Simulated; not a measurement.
# TiSe2 monolayer (1T) under uniaxial strain along the armchair direction, normal to a, with the width clamped, part 3 of 3

Wanted: the shifts of the zone-centre modes of TiSe2 monolayer (1T) with strain.

DFT PBEsol, scalar-relativistic, plane waves, PAW; PAW set soft_1.

So far, highest optical mode at the zone centre (no LO-TO term) (cm⁻¹): step 4 (zone-centre response at rest) 308; step 6 (strain 5 %) 291.

**8. Modes of this member: uniaxial strain of -3 % along the armchair direction, normal to a, with the width clamped**

The zone-centre modes follow for uniaxial strain of -3 % along the armchair direction, normal to a, with the width clamped.

Input file input.yaml:

```yaml
crystal:
  lattice:
    - [3.466020114, 0.0, 0.0]
    - [-1.733010057, 2.9116116246, 0.0]
    - [0.0, 0.0, 29.9272]
  atoms:
    - { symbol: Ti, position: [0.0, 0.0, 0.3341441899] }
    - { symbol: Se, position: [0.335927068, 0.6718541359, 0.3867573437] }
    - { symbol: Se, position: [0.664072932, 0.3281458641, 0.2815310361] }
  periodic: [true, true, false]
kpoints:
  mp_grid: { grid: [15, 15, 1] }
hamiltonian:
  xc: pbesol
  pseudopotentials: { kind: paw, paw: { folder: soft_1 }, xc_functional: pbe }
scf:
  occupations: { method: methfessel_paxton, width: 0.2 }
output:
  eigenvalues: true
phonons:
  method: dfpt
```

Launch:

```bash
dft run input.yaml --threads 4 --pin off --max-ram 16384MiB --backend cpu --events-out ev --progress --plain --runs-dir out
```

Numbers of over 12 decimals in the logs are rounded to 6 here.

Output:

```text
[...]
Crystal: 3 atoms, lattice volume = 302.016 Å³
Basis set: ecut = 420 eV, 5881 PW (Γ), exchange–correlation on 48×48×432 points (8 copies of the dense FFT grid, shifted against one another)
Bands: 27, of which v1, the nominal top of the filled ones, is band 22 counted from 1 (21 counted from 0)
Symmetry: 4 space group operations
[...]
k-point 2: bands = [... 18 lower, -7.3155, -6.3960, -6.1140, -5.5834, -4.6212, -3.9062, -3.8570, -2.2261, ... 1 higher]
  k-point 63: bands = [... 18 lower, -8.2625, -7.9356, -7.7118, -7.0220, -4.2443, -3.8052, -3.4076, -2.5749, ... 1 higher]
[...]
ASR residual: 2.972e-5 → 0.000e0 eV/Å²; symmetrization residual: 6.653e-6 eV/Å²
[...]
ASR residual per site (eV/Å²): 2.40e-5 1.73e-5 2.97e-5
  Γ frequencies (cm⁻¹): 0.00 0.00 0.00 136.27 136.49 157.36 167.77 196.79 318.13
[...]
[key lines of the parts left out:]
SCF converged after 11 iterations
Free energy (F): -13325.652997 eV
Fermi energy:    -5.265575 eV
```

Elapsed: 4.4 min, on 4 threads of Arm Neoverse N1, shared host; peak memory 2 GiB.

Numbers from this step:

```yaml
sum_rule_residual_before_enforcement: 2.97e-5 eV/Å²
highest_optical_mode_at_the_zone_centre_no_lo_to_term: 318.1 cm⁻¹
lowest_optical_zone_centre_mode: 136.3 cm⁻¹
```

Patterns of degenerate modes are one choice out of their space. Modes at Γ, with each element's share of the kinetic energy:

| mode | frequency (cm⁻¹) | symmetry | Ti % | Se % |
| --- | --- | --- | --- | --- |
| 1 | 0.0 | acoustic | 23 | 77 |
| 2 | 0.0 | acoustic | 23 | 77 |
| 3 | 0.0 | acoustic | 23 | 77 |
| 4 | 136.3 | Bg | 0 | 100 |
| 5 | 136.5 | Ag | 0 | 100 |
| 6 | 157.4 | Bu | 77 | 23 |
| 7 | 167.8 | Au | 77 | 23 |
| 8 | 196.8 | Ag | 0 | 100 |
| 9 | 318.1 | Bu | 77 | 23 |

The lowest optical mode is real, 136 cm⁻¹, and the highest lies at 318.1 cm⁻¹.

For the highest optical mode at the zone centre (no LO-TO term), step 4 gave 308 cm⁻¹; this run, with strain -3 %, gives 318 cm⁻¹ (+3 %).

**9. All members side by side**

The members are set side by side, also those not shown above.

Energies are extrapolated to zero smearing, and E0 is that at rest; the cell is clamped and the atoms are relaxed; all runs use 15×15×1 k points and Methfessel-Paxton smearing of 0.2 eV. State of the crystal along the series:

| strain (%) | E - E0 (meV/atom) |
| --- | --- |
| -3 | 6.572 |
| -2 | 2.877 |
| -1 | 0.7014 |
| 0 | 0 |
| 1 | 0.7142 |
| 2 | 2.756 |
| 3 | 6.034 |
| 4 | 10.48 |
| 5 | 16.07 |

Optical modes are counted from below at rest and tracked from member to member by their patterns, and modes that stay within 0.3 cm⁻¹ of each other stand once; labels, where given, are those at rest, then, where named, those of the strained cell; the cell is clamped and the atoms are relaxed; all runs use 15×15×1 k points and Methfessel-Paxton smearing of 0.2 eV. Optical modes along the series:

| strain (%) | optical mode 1 Eg to Ag single part (cm⁻¹) | optical mode 2 Eg to Bg single part (cm⁻¹) | optical mode 3 Eu to Au single part (cm⁻¹) | optical mode 4 Eu to Bu single part (cm⁻¹) | optical mode 5 A1g to Ag (cm⁻¹) | optical mode 6 A2u to Bu (cm⁻¹) |
| --- | --- | --- | --- | --- | --- | --- |
| -3 | 136.5 | 136.3 | 167.8 | 157.4 | 196.8 | 318.1 |
| -2 | 136.7 | 136.5 | 158.6 | 153.7 | 196.3 | 315 |
| -1 | 136.9 | 136.7 | 149.5 | 148.1 | 195.6 | 311.8 |
| 0 | 136.9 | 136.9 | 141.6 | 141.6 | 194.6 | 308.4 |
| 1 | 136.8 | 137.1 | 135.2 | 135.9 | 193.2 | 304.9 |
| 2 | 136.6 | 137.4 | 130 | 132.6 | 191.8 | 301.3 |
| 3 | 136.2 | 137.7 | 125.8 | 132.1 | 190.7 | 297.8 |
| 4 | 135.8 | 138 | 122.7 | 134.5 | 189.7 | 294.2 |
| 5 | 135.2 | 138.3 | 120.7 | 137.5 | 189 | 290.7 |

Value and slope at zero strain of a cubic (a lower polynomial where under five rows exist) through the rows within 2 % of rest. Slopes at rest:

| mode | frequency (cm⁻¹) | shift per percent of strain (cm⁻¹) |
| --- | --- | --- |
| optical mode 1 Eg to Ag single part | 136.9 | -0.01 |
| optical mode 2 Eg to Bg single part | 136.9 | 0.23 |
| optical mode 3 Eu to Au single part | 141.6 | -7.09 |
| optical mode 4 Eu to Bu single part | 141.6 | -6.38 |
| optical mode 5 A1g to Ag | 194.5 | -1.22 |
| optical mode 6 A2u to Bu | 308.4 | -3.44 |

**10. Results**

- members: 9
- highest optical mode at the zone centre (no LO-TO term), at rest: 308.4 cm⁻¹
- optical mode 3 Eu to Au single part, shift per percent: -7.09 cm⁻¹
- optical mode 4 Eu to Bu single part, shift per percent: -6.38 cm⁻¹
- optical mode 5 A1g to Ag, shift per percent: -1.22 cm⁻¹
- optical mode 6 A2u to Bu, shift per percent: -3.44 cm⁻¹

**Reading.** The strain lowers the symmetry: the level at 141.6 cm⁻¹ splits, into 120.7 and 137.5 cm⁻¹ at +5 %. Within 2 % of rest optical mode 1 Eg to Ag single part, optical mode 4 Eu to Bu single part and optical mode 5 A1g to Ag bend away from a straight line, so a single slope holds only near rest. The fastest shift in the table of slopes is -7.1 cm⁻¹ for each percent (optical mode 3 Eu to Au single part). The width is clamped, so the contraction across the strain that a free sheet shows is left out. These are harmonic frequencies at zero temperature: anharmonic shifts, linewidths and thermal expansion are left out. With no gap, or one that is small against the smearing, the frequencies hang on the k mesh and the smearing, most of all near Kohn anomalies. A semilocal functional can close a gap that the real compound would have, so the metallic treatment may be an artefact of the level. The starting cell was built on a prototype and not taken from a measurement. The PAW files were made for PBE; the program adapts parts of them to the functional of the run, but their partial waves stay those of PBE, an approximation that was not tested in this session. Only the zone centre was solved, so an instability at another wavevector cannot show here.

[Logs are printed without paths, hosts, clocks, repeated set-up lines and the standing remarks that a program may print on its own settings, such as how far it seeks lower states.]

[Hosts, paths, dates, database ids (printed as entryN), source tags and the programs' standing remarks are cut or masked in the printed files.]
